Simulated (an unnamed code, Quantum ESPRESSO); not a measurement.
# 2H-MoSSe, 1 layer against a metal electrode: the electrode's level over the Fermi level at a withheld member of a series

**Set-up.** Quantum ESPRESSO 7.5, PBE, GBRV ultrasoft. The slab is relaxed neutral under PBE-D3(BJ), then held. ESM with bc3: vacuum below and a metal electrode about 6 Å above the top atoms. Fermi-Dirac smearing of 0.004 Ry and a dense mesh. Charges are set per cell from the starting area. The series steps the charge of the slab (positive: electrons removed).

```
charge of the slab  electrode's level over the Fermi level (eV)
     1 ×10¹³ e/cm²                                        6.843
     2 ×10¹³ e/cm²                                        7.811
   4.5 ×10¹³ e/cm²                                       10.188
     6 ×10¹³ e/cm²                                       11.608
     7 ×10¹³ e/cm²                                       12.556
     8 ×10¹³ e/cm²                                       13.504
```

To predict: What is the electrode's level over the Fermi level at 3 ×10¹³ e/cm²?

**Worked estimate.** The rows at 2 ×10¹³ e/cm² and 4.5 ×10¹³ e/cm² give a slope of (10.188 − (7.811))/(4.5 − (2)) = 0.9508, so a straight line gives 8.762 eV. A parabola through these and the row at 1 ×10¹³ e/cm² gives 8.769 eV.

What the calculation gave: 8.766 eV. The line misses by −0.004 and the parabola by +0.003 eV. Both misses are under 5 % of the step from the nearer row.

**Limits.** Vacuum fills the gap; ions don't answer the charge; added electrons can spill towards the electrode at the most negative charges. Charges count on the starting cell, which the relaxation changed by some per cent. Members without a usable value, or on the other side of zero field or charge, are not listed.

Measured cost of this study's runs, whether or not they are used above (Quantum ESPRESSO's pw.x, SCF, PBE, MoSeS, 3 atoms, k-mesh 24×24×1, cutoff 40 Ry): 10 runs, 48 to 62 s each, on 4 MPI ranks of Arm Neoverse V2, shared host.

[Logs are printed without paths, hosts, clocks, repeated set-up lines and the standing remarks that a program may print on its own settings, such as how far it seeks lower states.]
